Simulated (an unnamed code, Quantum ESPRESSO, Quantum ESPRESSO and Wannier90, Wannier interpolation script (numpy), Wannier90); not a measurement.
# free-standing square Ti monolayer, spacing 3.069 A: anomalous Hall and Nernst conductivities from Wannier functions

Wanted: a Wannier model of free-standing square Ti monolayer, spacing 3.069 A with spin–orbit coupling, checked against the run, and its Hall response.

Program: Quantum ESPRESSO and Wannier90. Level of theory: PBEsol, plane waves, spinors with spin–orbit coupling; Wannier interpolation. Results are calculated unless marked as measured.

## 1. Set-up

The cell holds 1 atom: 1 Ti. Its edges and angles: a = 3.069 Å, b = 3.069 Å, c = 14.000 Å, α = 90.0°, β = 90.0°, γ = 90.0°. model lattice. Vacuum lies along c.

 

## 2. The state with spin–orbit coupling

Anomalous and spin Hall currents need spin–orbit coupling here, so the states are spinors from the start. The run fixes the density and the energy scale for the windows of the Wannier step. With the coupling on, the direction of the moments lowers the symmetry and decides which components may be finite.

Starting order: parallel moments, majority spin along (0.00, 0.00, 1.00).

The input, scf.in:

```
&control
  calculation = 'scf', prefix = 'w', outdir = './tmp', pseudo_dir = './pseudo'
/
&system
  ibrav = 0, nat = 1, ntyp = 1
  ecutwfc = 71
  occupations = 'smearing', smearing = 'fd', degauss = 0.003675
  nbnd = 29
  noncolin = .true., lspinorb = .true.
  starting_magnetization(1) = 0.125, angle1(1) = 0.0000, angle2(1) = 0.0000
/
&electrons
  conv_thr = 1e-09, mixing_beta = 0.4, mixing_mode = 'plain', electron_maxstep = 100
/
CELL_PARAMETERS angstrom
 3.06900000 0.00000000 0.00000000
 0.00000000 3.06900000 0.00000000
 0.00000000 0.00000000 14.00000000
ATOMIC_SPECIES
 Ti 1.0 Ti.upf
ATOMIC_POSITIONS crystal
 Ti 0.00000000 0.00000000 0.50000000
K_POINTS automatic
 7 7 1 0 0 0
```

On the command line:

```console
OMP_NUM_THREADS=1 mpirun -n 2 pw.x -nk 2 -in scf.in > scf.out
```

The program printed:

```text
[excerpt: banner, timings and solver notes left out]
Program PWSCF v.7.5 starts
     bravais-lattice index     =            0
     lattice parameter (alat)  =       5.7996  a.u.
     unit-cell volume          =     889.8533 (a.u.)^3
     number of atoms/cell      =            1
     number of atomic types    =            1
     number of electrons       =        12.00
     number of Kohn-Sham states=           29
     kinetic-energy cutoff     =      71.0000  Ry
     charge density cutoff     =     284.0000  Ry
     scf convergence threshold =      1.0E-09
     mixing beta               =       0.4000
     number of iterations used =            8  plain     mixing
     Exchange-correlation= PBESOL
                           (   1   4  10   8   0   0   0)
     Noncollinear calculation with spin-orbit
     celldm(1)=   5.799569  celldm(2)=   0.000000  celldm(3)=   0.000000
     celldm(4)=   0.000000  celldm(5)=   0.000000  celldm(6)=   0.000000
     crystal axes: (cart. coord. in units of alat)
               a(1) = (   1.000000   0.000000   0.000000 )
               a(2) = (   0.000000   1.000000   0.000000 )
               a(3) = (   0.000000   0.000000   4.561746 )
     reciprocal axes: (cart. coord. in units 2 pi/alat)
               b(1) = (  1.000000  0.000000  0.000000 )
               b(2) = (  0.000000  1.000000  0.000000 )
               b(3) = (  0.000000  0.000000  0.219214 )
     PseudoPot. # 1 for Ti read from file:
     ./pseudo/Ti.upf
     Pseudo is Norm-conserving + core correction, Zval = 12.0
     Generated using ONCVPSP code by D. R. Hamann
     atomic species   valence    mass     pseudopotential
     Ti               12.00     1.00000     Ti( 1.00)
     16 Sym. Ops., with inversion, found
   Cartesian axes
     site n.     atom                  positions (alat units)
         1        Ti     tau(   1) = (   0.0000000   0.0000000   2.2808732  )
     number of k points=    10  Fermi-Dirac smearing, width (Ry)=  0.0037
                       cart. coord. in units 2pi/alat
        k(    1) = (   0.0000000   0.0000000   0.0000000), wk =   0.0204082
        k(    2) = (   0.0000000   0.1428571   0.0000000), wk =   0.0816327
        k(    3) = (   0.0000000   0.2857143   0.0000000), wk =   0.0816327
        k(    4) = (   0.0000000   0.4285714   0.0000000), wk =   0.0816327
        k(    5) = (   0.1428571   0.1428571   0.0000000), wk =   0.0816327
        k(    6) = (   0.1428571   0.2857143   0.0000000), wk =   0.1632653
        k(    7) = (   0.1428571   0.4285714   0.0000000), wk =   0.1632653
        k(    8) = (   0.2857143   0.2857143   0.0000000), wk =   0.0816327
[... cut ...]
          k = 0.1429 0.4286 0.0000 (  9012 PWs)   bands (ev):
   -59.1283 -57.5879 -35.7633 -35.7117 -35.1918 -34.1050 -33.9544 -33.6904
    -2.6954  -2.3846  -1.7691  -1.3883  -1.2327  -0.9063  -0.7349  -0.5582
    -0.1275   0.2266   0.8707   1.0342   2.4880   2.6165   3.6756   4.0360
     4.9909   5.2538   5.3857   6.1199   6.4897
          k = 0.2857 0.2857 0.0000 (  8971 PWs)   bands (ev):
   -59.1266 -57.5863 -35.7619 -35.7044 -35.2127 -34.0933 -33.9534 -33.7157
    -2.9080  -2.0083  -1.9076  -1.4666  -1.4176  -1.2485  -0.6917  -0.3752
     0.1909   0.3025   0.3180   0.4393   2.2355   3.3942   4.3701   4.7476
     5.4258   5.7193   5.9352   6.2301   6.3263
          k = 0.2857 0.4286 0.0000 (  9012 PWs)   bands (ev):
   -59.1196 -57.5792 -35.7563 -35.7360 -35.2413 -34.1257 -33.9477 -33.7431
    -2.4983  -2.1464  -1.6026  -1.5167  -1.2162  -1.0436  -0.4518   0.2388
     0.3650   0.4528   0.5110   1.7956   3.0568   3.6540   4.4520   4.7908
     5.9254   6.0646   6.3275   7.0009   7.4317
          k = 0.4286 0.4286 0.0000 (  8957 PWs)   bands (ev):
   -59.1126 -57.5722 -35.7613 -35.7507 -35.2745 -34.1498 -33.9422 -33.7771
    -2.7922  -1.9627  -1.9274  -1.8800  -0.8789  -0.2253  -0.1291   0.1088
     0.6129   1.4615   1.8748   2.7279   2.9928   4.3851   5.1789   6.2822
     6.3463   6.8744   7.1680   7.4515   7.8083
     the Fermi energy is    -1.4860 ev
!    total energy              =    -118.37346289 Ry
     estimated scf accuracy    <          1.0E-10 Ry
     smearing contrib. (-TS)   =      -0.00206856 Ry
     internal energy E=F+TS    =    -118.37139432 Ry
     The total energy is F=E-TS. E is the sum of the following terms:
     one-electron contribution =    -240.61472282 Ry
     hartree contribution      =     117.56162603 Ry
     xc contribution           =     -17.08836471 Ry
     ewald contribution        =      21.77006718 Ry
     total magnetization       =    -0.00    -0.00     2.32 Bohr mag/cell
     absolute magnetization    =     2.32 Bohr mag/cell
     convergence has been achieved in  15 iterations
     XML data file, charge density, pseudopotentials, collected wavefunctions
     Called by init_run:
     Called by electrons:
     Called by c_bands:
     Called by *egterg:
     Called by h_psi:
                                        0.00s GPU  (     333 calls)
     General routines
     Parallel routines
=------------------------------------------------------------------------------=
   JOB DONE.
=------------------------------------------------------------------------------=
=------------------------------------------------------------------------------=
   JOB DONE.
=------------------------------------------------------------------------------=
```

Wall time 39 s (2 MPI ranks of Arm Neoverse V2, shared host).

This step gave:

```yaml
fermi_energy: -1.486 eV
magnetization: 0, 0, 2.32 μB
absolute_magnetization: 2.32 μB
```

Spin moment in the sphere by atom:

| atom | x (μB) | y (μB) | z (μB) | size |
| --- | --- | --- | --- | --- |
| Ti1 | 0.00 | 0.00 | 1.69 | 1.69 |

The run ends ferromagnetic, in the typed pattern.

## 3. States along a path

A path that lies mostly off the mesh serves as the test of the interpolation.

The input, bands.in:

```
&control
  calculation = 'bands', prefix = 'w', outdir = './tmp', pseudo_dir = './pseudo', verbosity = 'low'
/
&system
  ibrav = 0, nat = 1, ntyp = 1
  ecutwfc = 71
  occupations = 'smearing', smearing = 'fd', degauss = 0.003675
  nbnd = 29
  noncolin = .true., lspinorb = .true.
  starting_magnetization(1) = 0.125, angle1(1) = 0.0000, angle2(1) = 0.0000
/
&electrons
  conv_thr = 1e-09, mixing_beta = 0.4, mixing_mode = 'plain', electron_maxstep = 100, diago_full_acc = .true.
/
CELL_PARAMETERS angstrom
 3.06900000 0.00000000 0.00000000
 0.00000000 3.06900000 0.00000000
 0.00000000 0.00000000 14.00000000
ATOMIC_SPECIES
 Ti 1.0 Ti.upf
ATOMIC_POSITIONS crystal
 Ti 0.00000000 0.00000000 0.50000000
K_POINTS crystal_b
4
 0.00000000 0.00000000 0.00000000 10
 0.00000000 0.50000000 0.00000000 10
 0.50000000 0.50000000 0.00000000 10
 0.00000000 0.00000000 0.00000000 10
```

On the command line:

```console
OMP_NUM_THREADS=1 mpirun -n 2 pw.x -nk 2 -in bands.in > bands.out
```

The program printed:

```text
[excerpt: banner, timings and solver notes left out]
[banner, memory and clock lines left out]
     bravais-lattice index     =            0
     lattice parameter (alat)  =       5.7996  a.u.
     unit-cell volume          =     889.8533 (a.u.)^3
     number of atoms/cell      =            1
     number of atomic types    =            1
     number of electrons       =        12.00
     number of Kohn-Sham states=           29
     kinetic-energy cutoff     =      71.0000  Ry
     charge density cutoff     =     284.0000  Ry
     Exchange-correlation= PBESOL
[...]
-0.5141  -0.3543   0.2818   1.1003   1.1966   1.3348   1.9965   2.3516
     3.0475   3.4979   3.6488   4.0754   6.5558
          k = 0.0000 0.0000 0.0000 (  8983 PWs)   bands (ev):
   -59.1521 -57.6119 -35.7830 -35.5973 -35.0955 -33.9855 -33.9734 -33.5989
    -5.4090  -4.3043  -2.7925  -2.0041  -1.4388  -1.0198  -0.6858  -0.6542
    -0.6340  -0.3486   0.3343   1.1255   1.1465   1.3895   1.9229   2.2774
     2.9571   3.4000   3.5796   4.0081   6.4658
     XML data file, pseudopotentials, collected wavefunctions
                                        0.00s GPU  (     738 calls)
                                        0.00s GPU  (     738 calls)
```

Run time: 65 s. Hardware: 2 MPI ranks.

## 4. States on the Wannier mesh

This interface needs every point of a uniform mesh, without symmetry, and many empty states for the outer window.

The input, nscf.in:

```
&control
  calculation = 'nscf', prefix = 'w', outdir = './tmp', pseudo_dir = './pseudo', verbosity = 'low'
/
&system
  ibrav = 0, nat = 1, ntyp = 1
  ecutwfc = 71
  occupations = 'smearing', smearing = 'fd', degauss = 0.003675
  nbnd = 89
  noncolin = .true., lspinorb = .true.
  starting_magnetization(1) = 0.125, angle1(1) = 0.0000, angle2(1) = 0.0000
  nosym = .true., noinv = .true.
/
&electrons
  conv_thr = 1e-09, mixing_beta = 0.4, mixing_mode = 'plain', electron_maxstep = 100, diago_full_acc = .true.
/
CELL_PARAMETERS angstrom
 3.06900000 0.00000000 0.00000000
 0.00000000 3.06900000 0.00000000
 0.00000000 0.00000000 14.00000000
ATOMIC_SPECIES
 Ti 1.0 Ti.upf
ATOMIC_POSITIONS crystal
 Ti 0.00000000 0.00000000 0.50000000
K_POINTS crystal
25
 0.0000000000 0.0000000000 0.0000000000 0.04000000
 0.0000000000 0.2000000000 0.0000000000 0.04000000
 0.0000000000 0.4000000000 0.0000000000 0.04000000
 ... (the rest of the uniform mesh)
```

On the command line:

```console
OMP_NUM_THREADS=1 mpirun -n 2 pw.x -nk 2 -in nscf.in > nscf.out
```

The program printed:

```text
[excerpt: banner, timings and solver notes left out]
[banner, memory and clock lines left out]
     bravais-lattice index     =            0
     lattice parameter (alat)  =       5.7996  a.u.
     unit-cell volume          =     889.8533 (a.u.)^3
     number of atoms/cell      =            1
     number of atomic types    =            1
     number of electrons       =        12.00
     number of Kohn-Sham states=           89
     kinetic-energy cutoff     =      71.0000  Ry
     charge density cutoff     =     284.0000  Ry
[...]
16.3381  17.2236  17.3151  17.3243  17.4880  17.7706  17.8957  17.9390
    18.0210  18.4664  18.6797  18.7639  19.6821  19.7003  19.7231  19.9070
    20.3493  20.5179  21.1435  21.2586  22.0657  22.1134  22.1856  22.2031
    22.4281  22.6178  22.6876  22.8793  22.8969  23.1030  23.1566  23.5068
    23.5145
     the Fermi energy is    -1.5581 ev
     (compare with:    -1.4860 eV, computed in scf)
     XML data file, pseudopotentials, collected wavefunctions
                                        0.00s GPU  (     749 calls)
                                        0.00s GPU  (     749 calls)
```

Elapsed: 4.3 min, on 2 MPI ranks; 8.5 min of CPU time.

## 5. Overlaps, projections and spin matrices

Overlaps between neighbouring points give spreads and the position operator; the spin matrices serve the spin current.

The input, pw2wan.in:

```
&inputpp
  outdir = './tmp', prefix = 'w', seedname = 'w'
  write_mmn = .true., write_amn = .true., write_spn = .true., spn_formatted = .true.
/
```

On the command line:

```console
OMP_NUM_THREADS=1 mpirun -n 2 pw2wannier90.x -in pw2wan.in > pw2wannier90.out
```

The program printed:

```text
[excerpt: banner, timings and solver notes left out]
[banner, memory and clock lines left out]
     Reading nscf_save data
     ./tmp/w.save/
     IMPORTANT: XC functional enforced from input :
     Exchange-correlation= PBESOL
                           (   1   4  10   8   0   0   0)
     Any further DFT definition will be discarded
     Please, verify this is what you really want
     Reading collected, re-writing distributed wavefunctions
      Spin CASE ( non-collinear )
  Wannier mode is: standalone
  -----------------
  *** Reading nnkp
  -----------------
[...]
0.000000    0.000000    2.280873  1  1  1    1.000000
[... cut ...]
  *** Compute  A projections
  Number of local k points =       25
  AMN calculated
  ---------------
  *** Compute  M
  ---------------
  Number of local k points =       25
  MMN calculated
  ------------------
  *** Compute  Spin
  ------------------
  Number of local k points =       25
  SPIN calculated
  *** Orbital terms are not computed
  *** SHC terms are not computed
  ----------------
  *** Write bands
  ----------------
  *** Plot info is not printed
  *** Parity info is not printed
  ------------
  *** Stop pp
  ------------
     Internal routines:
     Internal routines:
```

Elapsed: 33 s, on 2 MPI ranks; 65 s of CPU time.

## 6. Wannier90

The subspace is chosen for smoothness across the zone with the frozen states kept; with no localisation steps the functions are the projections of the trial orbitals on that subspace.

The input, w.win:

```
num_wann = 18
num_bands = 81
exclude_bands = 1-8
dis_win_max = 22.72
dis_froz_max = 1.51
dis_num_iter = 100
dis_conv_tol = 1e-7
dis_mix_ratio = 0.8
num_iter = 0
conv_tol = 1e-6
conv_window = 4
num_print_cycles = 50
guiding_centres = true
spinors = true
spn_formatted = true
write_u_matrices = true
begin projections
f=0.000000,0.000000,0.500000:s;p;d
end projections
begin unit_cell_cart
ang
 3.06900000 0.00000000 0.00000000
 0.00000000 3.06900000 0.00000000
 0.00000000 0.00000000 14.00000000
end unit_cell_cart
begin atoms_frac
Ti 0.00000000 0.00000000 0.50000000
end atoms_frac
mp_grid = 5 5 1
begin kpoints
 0.0000000000 0.0000000000 0.0000000000
 0.0000000000 0.2000000000 0.0000000000
 0.0000000000 0.4000000000 0.0000000000
 ... (the rest of the uniform mesh)
end kpoints
```

On the command line:

```console
OMP_NUM_THREADS=1 mpirun -n 2 wannier90.x w > wannier90.out
```

The program printed:

```text
[excerpt: banners, tables of k-points and intermediate centres left out]
                                    SYSTEM
                                    ------
                              Lattice Vectors (Ang)
                    a_1     3.069000   0.000000   0.000000
                    a_2     0.000000   3.069000   0.000000
                    a_3     0.000000   0.000000  14.000000
                   Unit Cell Volume:     131.86265  (Ang^3)
                        Reciprocal-Space Vectors (Ang^-1)
                    b_1     2.047307   0.000000   0.000000
                    b_2     0.000000   2.047307   0.000000
                    b_3     0.000000   0.000000   0.448799
 *----------------------------------------------------------------------------*
 |   Site       Fractional Coordinate          Cartesian Coordinate (Ang)     |
 +----------------------------------------------------------------------------+
 | ti   1   0.00000   0.00000   0.50000   |    0.00000   0.00000   7.00000    |
 *----------------------------------------------------------------------------*
                                ------------
                                K-POINT GRID
                                ------------
             Grid size =  5 x  5 x  1      Total points =   25
 *---------------------------------- MAIN ------------------------------------*
 |  Number of Wannier Functions               :                18             |
 |  Number of Objective Wannier Functions     :                18             |
 |  Number of input Bloch states              :                81             |
 |  Output verbosity (1=low, 5=high)          :                 1             |
[... cut ...]
 |  Iter     Omega_I(i-1)      Omega_I(i)      Delta (frac.)    Time   |<-- DIS
 +---------------------------------------------------------------------+<-- DIS
[... further iterations ...]
             <<<      Delta < 1.000E-07  over  3 iterations     >>>
             <<< Disentanglement convergence criteria satisfied >>>
        Final Omega_I    21.14186512 (Ang^2)
 +----------------------------------------------------------------------------+
 Writing checkpoint file w.chk... done
 *------------------------------- WANNIERISE ---------------------------------*
[... further iterations ...]
 | Iter  Delta Spread     RMS Gradient      Spread (Ang^2)  |<-- CONV
 +--------------------------------------------------------------------+<-- CONV
 Initial State
      0     0.342E+02     0.0000000000       34.2430820351  <-- CONV
 Final State
  WF centre and spread    1  (  0.000000,  0.000000,  7.000000 )     2.59355408
  WF centre and spread    2  ( -0.000000, -0.000000,  7.000000 )     2.65481108
  WF centre and spread    3  ( -0.000000, -0.000000,  7.000000 )     3.76762482
  WF centre and spread    4  (  0.000000,  0.000000,  7.000000 )     3.65637088
  WF centre and spread    5  (  0.000000,  0.000000,  7.000000 )     2.85740279
  WF centre and spread    6  ( -0.000000, -0.000000,  7.000000 )     2.92685982
  WF centre and spread    7  ( -0.000000,  0.000000,  7.000000 )     2.85740279
  WF centre and spread    8  ( -0.000000,  0.000000,  7.000000 )     2.92685982
  WF centre and spread    9  ( -0.000000,  0.000000,  7.000000 )     1.00552623
  WF centre and spread   10  ( -0.000000, -0.000000,  7.000000 )     1.10746991
  WF centre and spread   11  ( -0.000000, -0.000000,  7.000000 )     1.03093408
  WF centre and spread   12  (  0.000000, -0.000000,  7.000000 )     1.14604164
  WF centre and spread   13  (  0.000000, -0.000000,  7.000000 )     1.03093408
  WF centre and spread   14  ( -0.000000,  0.000000,  7.000000 )     1.14604164
  WF centre and spread   15  (  0.000000,  0.000000,  7.000000 )     0.79592742
  WF centre and spread   16  ( -0.000000,  0.000000,  7.000000 )     0.80431649
  WF centre and spread   17  (  0.000000, -0.000000,  7.000000 )     0.94644530
  WF centre and spread   18  (  0.000000, -0.000000,  7.000000 )     0.98855918
  Sum of centres and spreads ( -0.000000,  0.000000,126.000000 )    34.24308204
         Spreads (Ang^2)       Omega I      =    21.141865117
        ================       Omega D      =     0.000019507
                               Omega OD     =    13.101197411
    Final Spread (Ang^2)       Omega Total  =    34.243082035
 Writing checkpoint file w.chk... done
 *---------------------------------------------------------------------------*
 |                               PLOTTING                                    |
 *---------------------------------------------------------------------------*
 All done: wannier90 exiting
```

Hardware: 2 MPI ranks.

This step gave:

* gauge-invariant spread: 21.14 Å²
* diagonal spread: 1.95e-5 Å²
* off-diagonal spread: 13.10 Å²
* total spread: 34.24 Å²

(Part 1 of 3 ends here.)

[Logs and program files are shortened in this print: banners, set-up blocks, solver, clock and traceback lines can be left out without a mark of their own.]

[Logs are printed without paths, hosts, clocks, repeated set-up lines and the standing remarks that a program may print on its own settings, such as how far it seeks lower states.]

[Hosts, paths, dates, database ids (printed as entryN), source tags and the programs' standing remarks are cut or masked in the printed files.]

[Where a cell is said to come from a database of computed structures, the database is the Materials Project.]

[Lattice constants of own cells that a recipe calls measured were typed without a cited source.]
